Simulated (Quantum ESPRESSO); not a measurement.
**Collinear magnetic orders of Cu2O (Cuprite) with Quantum ESPRESSO**

Does Cu2O (Cuprite) prefer parallel or opposed moments, or none?

Method: LDA; plane waves with GBRV 1.5 LDA potentials, no spin-orbit coupling, in Quantum ESPRESSO 7.5.

The database entry behind the starting cell differs from later determinations by our own check (0.1 to 0.3 % short, probably kX units), so it need not match the best structure at ambient conditions.

**1. Starting point**

The structure is cubic, space group Pn-3m (No. 224). The conventional cell has a = 4.260 Å, b = 4.260 Å, c = 4.260 Å, α = 90.00°, β = 90.00°, γ = 90.00°. Nearest to Cu lie 2 O at 1.84 Å. O has 4 Cu at 1.84 Å nearest. Farther neighbours and most contacts between anions are not listed.

Structure file:

```cif
data_structure
_symmetry_space_group_name_H-M 'Pn-3m:1'
_symmetry_Int_Tables_number 224
_cell_length_a 4.2600
_cell_length_b 4.2600
_cell_length_c 4.2600
_cell_angle_alpha 90.000
_cell_angle_beta 90.000
_cell_angle_gamma 90.000
_cell_volume 77.31
loop_
_atom_site_label
_atom_site_type_symbol
_atom_site_symmetry_multiplicity
_atom_site_Wyckoff_symbol
_atom_site_fract_x
_atom_site_fract_y
_atom_site_fract_z
_atom_site_occupancy
Cu1 Cu 4 b 0.25000 0.25000 0.25000 1
O1 O 2 a 0.00000 0.00000 0.00000 1
```

The cell comes from the Crystallography Open Database.

**2. Run 1 (ferro ++++)**

The signs are those of the starting moments on the seeded atoms, the atoms that are given a moment.

Contents of pw.in:

```
&CONTROL
  calculation = 'scf'
  prefix = 'pwscf'
  outdir = './tmp'
  pseudo_dir = './pseudo'
  disk_io = 'nowf'
/
&SYSTEM
  ibrav = 0
  celldm(1) = 8
  nat = 6
  ntyp = 2
  ecutwfc = 40
  ecutrho = 280
  nbnd = 58
  occupations = 'smearing'
  smearing = 'fd'
  degauss = 0.00367493
  nspin = 2
  starting_magnetization(1) = 0.0526
  starting_magnetization(2) = 0
/
&ELECTRONS
  conv_thr = 1.2d-08
  electron_maxstep = 150
  mixing_beta = 0.3
/
ATOMIC_SPECIES
Cu     63.5460 cu_lda_v1.2.uspp.F.UPF
O      15.9990 o_lda_v1.2.uspp.F.UPF
CELL_PARAMETERS alat
   1.0062791613632    0.0000000000000    0.0000000000000
   0.0000000000000    1.0062791613632    0.0000000000000
   0.0000000000000    0.0000000000000    1.0062791613632
ATOMIC_POSITIONS crystal
Cu      0.2500000000    0.2500000000    0.2500000000
Cu      0.2500000000    0.7500000000    0.7500000000
Cu      0.7500000000    0.7500000000    0.2500000000
Cu      0.7500000000    0.2500000000    0.7500000000
O       0.0000000000    0.0000000000    0.0000000000
O       0.5000000000    0.5000000000    0.5000000000
K_POINTS automatic
6 6 6 0 0 0
```

On the command line:

```bash
$ OMP_NUM_THREADS=1 mpirun -n 4 pw.x -nk 4 -in pw.in > pw.out
```

Output:

```text
Program PWSCF v.7.5 starts

     Message from routine setup:
     using ibrav=0 with symmetry is DISCOURAGED, use correct ibrav instead

     K-points division:     npool     =       4
     Subspace diagonalization in iterative solution of the eigenvalue problem:

     G-vector sticks info
     --------------------
     sticks:   dense  smooth     PW     G-vecs:    dense   smooth      PW
     Sum        1449     829    249                41347    17845    2969

     Using Slab Decomposition

     bravais-lattice index     =            0
     lattice parameter (alat)  =       8.0000  a.u.
     unit-cell volume          =     521.7055 (a.u.)^3
     number of atoms/cell      =            6
     number of atomic types    =            2
     number of electrons       =        88.00
     number of Kohn-Sham states=           58
     kinetic-energy cutoff     =      40.0000  Ry
     charge density cutoff     =     280.0000  Ry
     scf convergence threshold =      1.2E-08
     mixing beta               =       0.3000
     number of iterations used =            8  plain     mixing
     Exchange-correlation= SLA  PZ   NOGX NOGC
                           (   1   1   0   0   0   0   0)

     celldm(1)=   8.000000  celldm(2)=   0.000000  celldm(3)=   0.000000
     celldm(4)=   0.000000  celldm(5)=   0.000000  celldm(6)=   0.000000

     crystal axes: (cart. coord. in units of alat)
               a(1) = (   1.006279   0.000000   0.000000 )
               a(2) = (   0.000000   1.006279   0.000000 )
               a(3) = (   0.000000   0.000000   1.006279 )

     reciprocal axes: (cart. coord. in units 2 pi/alat)
               b(1) = (  0.993760  0.000000  0.000000 )
               b(2) = (  0.000000  0.993760  0.000000 )
               b(3) = (  0.000000  0.000000  0.993760 )

     PseudoPot. # 1 for Cu read from file:
     cu_lda_v1.2.uspp.F.UPF
     Pseudo is Ultrasoft + core correction, Zval = 19.0
     Generated by new atomic code, or converted to UPF format
     Using radial grid of  867 points,  6 beta functions with:
                l(1) =   0
                l(2) =   0
                l(3) =   1
                l(4) =   1
                l(5) =   2
                l(6) =   2
     Q(r) pseudized with  8 coefficients,  rinner =    1.150   1.150   1.150
                                                       1.150   1.150

     PseudoPot. # 2 for O  read from file:
     o_lda_v1.2.uspp.F.UPF
     Pseudo is Ultrasoft + core correction, Zval =  6.0
     Generated by new atomic code, or converted to UPF format
     Using radial grid of  737 points,  5 beta functions with:
                l(1) =   0
                l(2) =   0
                l(3) =   1
                l(4) =   1
                l(5) =   2
     Q(r) pseudized with  8 coefficients,  rinner =    0.900   0.900   0.900
                                                       0.900   0.900

     atomic species   valence    mass     pseudopotential
     Cu               19.00    63.54600     Cu( 1.00)
     O                 6.00    15.99900     O ( 1.00)

     Starting magnetic structure
     atomic species   magnetization
     Cu              0.053
     O               0.000

     48 Sym. Ops., with inversion, found (24 have fractional translation)

   Cartesian axes

     site n.     atom                  positions (alat units)
         1        Cu     tau(   1) = (   0.2515698   0.2515698   0.2515698  )
         2        Cu     tau(   2) = (   0.2515698   0.7547094   0.7547094  )
         3        Cu     tau(   3) = (   0.7547094   0.7547094   0.2515698  )
         4        Cu     tau(   4) = (   0.7547094   0.2515698   0.7547094  )
         5        O      tau(   5) = (   0.0000000   0.0000000   0.0000000  )
         6        O      tau(   6) = (   0.5031396   0.5031396   0.5031396  )

     number of k points=    20  Fermi-Dirac smearing, width (Ry)=  0.0037
                       cart. coord. in units 2pi/alat
        k(    1) = (   0.0000000   0.0000000   0.0000000), wk =   0.0046296
        k(    2) = (   0.0000000   0.0000000   0.1656267), wk =   0.0277778
        k(    3) = (   0.0000000   0.0000000   0.3312533), wk =   0.0277778
        k(    4) = (   0.0000000   0.0000000  -0.4968800), wk =   0.0138889
        k(    5) = (   0.0000000   0.1656267   0.1656267), wk =   0.0555556
        [... 15 further k-points ...]

     Dense  grid:    41347 G-vectors     FFT dimensions: (  48,  48,  48)

     Smooth grid:    17845 G-vectors     FFT dimensions: (  36,  36,  36)

     Check: negative core charge=   -0.000002
     Generating pointlists ...
     new r_m :   0.1797 (alat units)  1.4379 (a.u.) for type    1
     new r_m :   0.1797 (alat units)  1.4379 (a.u.) for type    2

     Initial potential from superposition of free atoms

     starting charge      84.0000, renormalised to      88.0000
     Starting wfcs are   60 randomized atomic wfcs

     Self-consistent Calculation

     iteration #  1     ecut=    40.00 Ry     beta= 0.30
     Davidson diagonalization with overlap
     ethr =  1.00E-02,  avg # of iterations =  4.2

     total energy              =   -1672.82675742 Ry
     estimated scf accuracy    <      17.72828771 Ry

     total magnetization       =     1.03 Bohr mag/cell
     absolute magnetization    =     1.43 Bohr mag/cell

     iteration #  2     ecut=    40.00 Ry     beta= 0.30
     Davidson diagonalization with overlap
     ethr =  1.00E-02,  avg # of iterations =  3.1

     total energy              =   -1678.15141121 Ry
     estimated scf accuracy    <       6.45501871 Ry

     total magnetization       =     0.00 Bohr mag/cell
     absolute magnetization    =     0.45 Bohr mag/cell

     iteration #  3     ecut=    40.00 Ry     beta= 0.30
     Davidson diagonalization with overlap
     ethr =  7.34E-03,  avg # of iterations =  1.3

     total energy              =   -1678.51882872 Ry
     estimated scf accuracy    <       0.70195652 Ry

     total magnetization       =     0.00 Bohr mag/cell
     absolute magnetization    =     0.51 Bohr mag/cell

     [... further iterations left out ...]

     iteration # 10     ecut=    40.00 Ry     beta= 0.30
     Davidson diagonalization with overlap
     ethr =  9.64E-08,  avg # of iterations =  1.7

     total energy              =   -1678.62625896 Ry
     estimated scf accuracy    <       0.00000134 Ry

     total magnetization       =     0.00 Bohr mag/cell
     absolute magnetization    =     0.00 Bohr mag/cell

     iteration # 11     ecut=    40.00 Ry     beta= 0.30
     Davidson diagonalization with overlap
     ethr =  1.53E-09,  avg # of iterations =  2.9

     total energy              =   -1678.62625921 Ry
     estimated scf accuracy    <       0.00000012 Ry

     total magnetization       =     0.00 Bohr mag/cell
     absolute magnetization    =     0.00 Bohr mag/cell

     iteration # 12     ecut=    40.00 Ry     beta= 0.30
     Davidson diagonalization with overlap
     ethr =  1.40E-10,  avg # of iterations =  2.0

     total energy              =   -1678.62625923 Ry
     estimated scf accuracy    <       0.00000005 Ry

     total magnetization       =     0.00 Bohr mag/cell
     absolute magnetization    =     0.00 Bohr mag/cell

     iteration # 13     ecut=    40.00 Ry     beta= 0.30
     Davidson diagonalization with overlap
     ethr =  6.23E-11,  avg # of iterations =  2.0

     Magnetic moment per site  (integrated on atomic sphere of radius R)
     atom   1 (R=0.180)  charge= 16.1979  magn= -0.0000
     atom   2 (R=0.180)  charge= 16.1979  magn= -0.0000
     atom   3 (R=0.180)  charge= 16.1979  magn= -0.0000
     atom   4 (R=0.180)  charge= 16.1979  magn= -0.0000
     atom   5 (R=0.180)  charge=  5.1117  magn=  0.0000
     atom   6 (R=0.180)  charge=  5.1117  magn=  0.0000

     End of self-consistent calculation

     [... lines left out ...]
     the Fermi energy is    10.4629 ev

!    total energy              =   -1678.62625925 Ry
     estimated scf accuracy    <          4.0E-09 Ry
     smearing contrib. (-TS)   =      -0.00000439 Ry
     internal energy E=F+TS    =   -1678.62625486 Ry

     The total energy is F=E-TS. E is the sum of the following terms:
     one-electron contribution =   -1301.13783012 Ry
     hartree contribution      =     690.03610228 Ry
     xc contribution           =    -167.14708653 Ry
     ewald contribution        =    -900.37744048 Ry

     total magnetization       =     0.00 Bohr mag/cell
     absolute magnetization    =     0.00 Bohr mag/cell

     convergence has been achieved in  13 iterations

=------------------------------------------------------------------------------=
   JOB DONE.
=------------------------------------------------------------------------------=
```

It took 28 s on 4 MPI ranks of Arm Neoverse V2, shared host; peak memory 0.52 GiB; 1.9 min of CPU time.

The spin moment in the atom's sphere vanishes on all atoms.

Numbers from this step:

| Property | Result |
| --- | --- |
| smearing term TS | 5.98e-5 eV |
| magnetization | 0 μB |
| absolute magnetization | 0 μB |
| final state | non-magnetic |

Valence density in the ac plane at fractional y = 0.250, with atoms of Cu within 0.2 Å of it. It is the smooth field of the valence electrons, not physical close to the nuclei.

Ten steps, logarithmic in the rise over the least value, from '0' (0 e/Å³) to '9' (61 e/Å³), each cell a mean:
```
00000000011110
00000000135521
00000000269851
00000000379951
00000000257631
00000000123210
00000000000000
00111100000000
01355210000000
02698510000000
03799510000000
02576310000000
01232100000000
00000000000000
```
Columns run along a (4.3 Å), rows up along c (4.3 Å). Atoms in or near the plane, at fractional coordinates: Cu at (0.25, 0.25), Cu at (0.75, 0.75).

**3. Start 2: antiferro ++−−**

Contents of pw.in:

```
&CONTROL
  calculation = 'scf'
  prefix = 'pwscf'
  outdir = './tmp'
  pseudo_dir = './pseudo'
  disk_io = 'nowf'
/
&SYSTEM
  ibrav = 0
  celldm(1) = 8
  nat = 6
  ntyp = 3
  ecutwfc = 40
  ecutrho = 280
  nbnd = 56
  occupations = 'smearing'
  smearing = 'fd'
  degauss = 0.00367493
  nspin = 2
  starting_magnetization(1) = 0.0526
  starting_magnetization(2) = -0.0526
  starting_magnetization(3) = 0
/
&ELECTRONS
  conv_thr = 1.2d-08
  electron_maxstep = 150
  mixing_beta = 0.3
/
ATOMIC_SPECIES
Cu1    63.5460 cu_lda_v1.2.uspp.F.UPF
Cu2    63.5460 cu_lda_v1.2.uspp.F.UPF
O      15.9990 o_lda_v1.2.uspp.F.UPF
CELL_PARAMETERS alat
   1.0062791613632    0.0000000000000    0.0000000000000
   0.0000000000000    1.0062791613632    0.0000000000000
   0.0000000000000    0.0000000000000    1.0062791613632
ATOMIC_POSITIONS crystal
Cu1     0.2500000000    0.2500000000    0.2500000000
Cu1     0.2500000000    0.7500000000    0.7500000000
Cu2     0.7500000000    0.7500000000    0.2500000000
Cu2     0.7500000000    0.2500000000    0.7500000000
O       0.0000000000    0.0000000000    0.0000000000
O       0.5000000000    0.5000000000    0.5000000000
K_POINTS automatic
6 6 6 0 0 0
```

Output:

```text
[banner, memory and clock lines left out]
Program PWSCF v.7.5 starts

     Message from routine setup:
     using ibrav=0 with symmetry is DISCOURAGED, use correct ibrav instead

     bravais-lattice index     =            0
     lattice parameter (alat)  =       8.0000  a.u.
     unit-cell volume          =     521.7055 (a.u.)^3
     number of atoms/cell      =            6
     number of atomic types    =            3
     number of electrons       =        88.00
     number of Kohn-Sham states=           56
     kinetic-energy cutoff     =      40.0000  Ry
     charge density cutoff     =     280.0000  Ry
     scf convergence threshold =      1.2E-08
     mixing beta               =       0.3000
     number of iterations used =            8  plain     mixing
     Exchange-correlation= SLA  PZ   NOGX NOGC
                           (   1   1   0   0   0   0   0)

     celldm(1)=   8.000000  celldm(2)=   0.000000  celldm(3)=   0.000000
     celldm(4)=   0.000000  celldm(5)=   0.000000  celldm(6)=   0.000000

     crystal axes: (cart. coord. in units of alat)
               a(1) = (   1.006279   0.000000   0.000000 )
               a(2) = (   0.000000   1.006279   0.000000 )
               a(3) = (   0.000000   0.000000   1.006279 )

     reciprocal axes: (cart. coord. in units 2 pi/alat)
               b(1) = (  0.993760  0.000000  0.000000 )
               b(2) = (  0.000000  0.993760  0.000000 )
               b(3) = (  0.000000  0.000000  0.993760 )

     PseudoPot. # 1 for Cu read from file:
     cu_lda_v1.2.uspp.F.UPF
     Pseudo is Ultrasoft + core correction, Zval = 19.0

     PseudoPot. # 2 for Cu read from file:
     cu_lda_v1.2.uspp.F.UPF
     Pseudo is Ultrasoft + core correction, Zval = 19.0

     PseudoPot. # 3 for O  read from file:
     o_lda_v1.2.uspp.F.UPF
     Pseudo is Ultrasoft + core correction, Zval =  6.0

     atomic species   valence    mass     pseudopotential
     Cu1              19.00    63.54600     Cu( 1.00)
     Cu2              19.00    63.54600     Cu( 1.00)
     O                 6.00    15.99900     O ( 1.00)

     Starting magnetic structure
     atomic species   magnetization
     Cu1             0.053
     Cu2            -0.053
     O               0.000

      8 Sym. Ops., with inversion, found ( 4 have fractional translation)

   Cartesian axes

     site n.     atom                  positions (alat units)
         1        Cu1    tau(   1) = (   0.2515698   0.2515698   0.2515698  )
         2        Cu1    tau(   2) = (   0.2515698   0.7547094   0.7547094  )
         3        Cu2    tau(   3) = (   0.7547094   0.7547094   0.2515698  )
         4        Cu2    tau(   4) = (   0.7547094   0.2515698   0.7547094  )
         5        O      tau(   5) = (   0.0000000   0.0000000   0.0000000  )
         6        O      tau(   6) = (   0.5031396   0.5031396   0.5031396  )

     number of k points=    52  Fermi-Dirac smearing, width (Ry)=  0.0037
                       cart. coord. in units 2pi/alat
        k(    1) = (   0.0000000   0.0000000   0.0000000), wk =   0.0046296
        k(    2) = (   0.0000000   0.0000000   0.1656267), wk =   0.0185185
        k(    3) = (   0.0000000   0.0000000   0.3312533), wk =   0.0185185
        k(    4) = (   0.0000000   0.0000000  -0.4968800), wk =   0.0092593
        k(    5) = (   0.0000000   0.1656267   0.1656267), wk =   0.0092593
        [... 47 further k-points ...]

     Dense  grid:    41347 G-vectors     FFT dimensions: (  48,  48,  48)

     Smooth grid:    17845 G-vectors     FFT dimensions: (  36,  36,  36)

     Check: negative core charge=   -0.000002
     Generating pointlists ...
     new r_m :   0.1797 (alat units)  1.4379 (a.u.) for type    1
     new r_m :   0.1797 (alat units)  1.4379 (a.u.) for type    2
     new r_m :   0.1797 (alat units)  1.4379 (a.u.) for type    3

     Initial potential from superposition of free atoms

     starting charge      84.0000, renormalised to      88.0000
     Starting wfcs are   60 randomized atomic wfcs

     Self-consistent Calculation

     iteration #  1     ecut=    40.00 Ry     beta= 0.30
     Davidson diagonalization with overlap
     ethr =  1.00E-02,  avg # of iterations =  3.5

     total energy              =   -1672.82512573 Ry
     estimated scf accuracy    <      17.71156141 Ry

     total magnetization       =    -0.00 Bohr mag/cell
     absolute magnetization    =     1.74 Bohr mag/cell

     iteration #  2     ecut=    40.00 Ry     beta= 0.30
     Davidson diagonalization with overlap
     ethr =  1.00E-02,  avg # of iterations =  3.0

     total energy              =   -1678.13628895 Ry
     estimated scf accuracy    <       6.53488376 Ry

     total magnetization       =    -0.00 Bohr mag/cell
     absolute magnetization    =     0.30 Bohr mag/cell

     [... further iterations left out ...]

     iteration # 14     ecut=    40.00 Ry     beta= 0.30
     Davidson diagonalization with overlap
     ethr =  1.31E-10,  avg # of iterations =  2.1

     total energy              =   -1678.62625924 Ry
     estimated scf accuracy    <       0.00000006 Ry

     total magnetization       =    -0.00 Bohr mag/cell
     absolute magnetization    =     0.00 Bohr mag/cell

     iteration # 15     ecut=    40.00 Ry     beta= 0.30
     Davidson diagonalization with overlap
     ethr =  6.85E-11,  avg # of iterations =  2.1

     Magnetic moment per site  (integrated on atomic sphere of radius R)
     atom   1 (R=0.180)  charge= 16.1979  magn=  0.0000
     atom   2 (R=0.180)  charge= 16.1979  magn=  0.0000
     atom   3 (R=0.180)  charge= 16.1979  magn= -0.0000
     atom   4 (R=0.180)  charge= 16.1979  magn= -0.0000
     atom   5 (R=0.180)  charge=  5.1117  magn= -0.0000
     atom   6 (R=0.180)  charge=  5.1117  magn= -0.0000

     End of self-consistent calculation

     Number of k-points >= 100: set verbosity='high' to print the bands.

     the Fermi energy is    10.4628 ev

!    total energy              =   -1678.62625925 Ry
     estimated scf accuracy    <          2.1E-10 Ry
     smearing contrib. (-TS)   =      -0.00000439 Ry
     internal energy E=F+TS    =   -1678.62625486 Ry

     The total energy is F=E-TS. E is the sum of the following terms:
     one-electron contribution =   -1301.13998806 Ry
     hartree contribution      =     690.03849905 Ry
     xc contribution           =    -167.14732537 Ry
     ewald contribution        =    -900.37744048 Ry

     total magnetization       =    -0.00 Bohr mag/cell
     absolute magnetization    =     0.00 Bohr mag/cell

     convergence has been achieved in  15 iterations
```

Run time: 75 s. Hardware: 4 MPI ranks; peak memory 0.63 GiB.

The spin moment in the atom's sphere vanishes on all atoms.

Read from the output:

| Item | Value |
| --- | --- |
| smearing term TS | 5.98e-5 eV |
| magnetization | 0 μB |
| absolute magnetization | 0 μB |
| final state | non-magnetic |

Valence density in the ac plane at fractional y = 0.250, with atoms of Cu within 0.2 Å of it. It is the smooth field of the valence electrons, not physical close to the nuclei.

Ten steps, logarithmic in the rise over the least value, from '_' (0 e/Å³) to '@' (61 e/Å³), each cell a mean:
```
__________________........__
________________..--++++::..
________________::**@@%%++..
________________--##@@@@++..
________________::++##**--..
________________..::--::..__
____________________________
____........________________
__..--++++::..______________
__::**@@%%++..______________
__--##@@@@++..______________
__::++##**--..______________
__..::--::..________________
____________________________
```
Columns run along a (4.3 Å), rows up along c (4.3 Å). Atoms in or near the plane, at fractional coordinates: Cu at (0.25, 0.25), Cu at (0.75, 0.75).

(Part 1 of 2 ends here.)

[Logs and program files are shortened in this print: banners, set-up blocks, solver, clock and traceback lines can be left out without a mark of their own.]

[Logs are printed without paths, hosts, clocks, repeated set-up lines and the standing remarks that a program may print on its own settings, such as how far it seeks lower states.]

[Hosts, paths, dates, database ids (printed as entryN), source tags and the programs' standing remarks are cut or masked in the printed files.]

[Where a cell is said to come from a database of computed structures, the database is the Materials Project.]
